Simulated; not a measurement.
Two G0W0 runs on PtSSe/PtSSe (1T multilayer).

The cell holds 6 atoms: 2 Pt, 2 S and 2 Se. Its edges and angles: a = 3.621 Å, b = 3.621 Å, c = 37.500 Å, α = 90.0°, β = 90.0°, γ = 120.0°. Regions: layer 1 (PtSSe), 3 atoms (1 Pt, 1 S and 1 Se); layer 2 (PtSSe), 3 atoms (1 Pt, 1 S and 1 Se). Vacuum lies along c.

```xyz
6
Lattice="3.6213 0.0000 0.0000 -1.8106 3.1361 0.0000 0.0000 0.0000 37.5000" Properties=species:S:1:pos:R:3
Pt    0.0000    0.0000   16.5047
S     0.0000    2.0907   17.6700
Se    1.8106    1.0454   15.1834
Pt    0.0000    0.0000   21.1332
S     0.0000    2.0907   22.3166
Se    1.8106    1.0454   19.8474
```

The structure was relaxed with LDA. The runs that relaxed it are not among those shown. Spin-orbit coupling is left out unless a run names it.

The first (start LDA, 6×6×1 mesh, 506 empty bands, screening to 65 eV, PAW set soft_1 files; 4 threads of Arm Neoverse V2, shared host) gave, on its mesh: starting gap 0.50 eV, G0W0 gap 1.04 eV, mean of 1 + 4πα/V (set by the cell height) 4.64, 11 min.

**Question.** The second changes empty bands from 506 to 208 and screening cutoff (eV) from 65.0 to 36. What does it give?

It gave: starting gap 0.50 eV, G0W0 gap 0.99 eV, mean of 1 + 4πα/V (set by the cell height) 4.76, 2 min. The G0W0 gap moves by −0.06 eV, +0.00 eV from the start and −0.06 eV from the correction. Σc changes by +0.29 eV at the valence top and +0.23 eV at the conduction bottom, and Σx − Vxc between them by −0.0001 eV.

Limits: not at the basis limit; coarse mesh for a sheet; no spin polarisation; d states lean on the start; no spin-orbit coupling.

[Paths, hosts, dates, memory and timing lines, banners, echoed tables and standing remarks are left out of the program output.]

[Logs are printed without paths, hosts, clocks, repeated set-up lines and the standing remarks that a program may print on its own settings, such as how far it seeks lower states.]

[Runs of the session that timed out or met a known fault of the program may be left out.]

[Cells called generated may have been cut or substituted from an entry of the Crystallography Open Database or the Materials Project.]

[Hosts, paths, dates, database ids (printed as entryN), source tags and the programs' standing remarks are cut or masked in the printed files.]
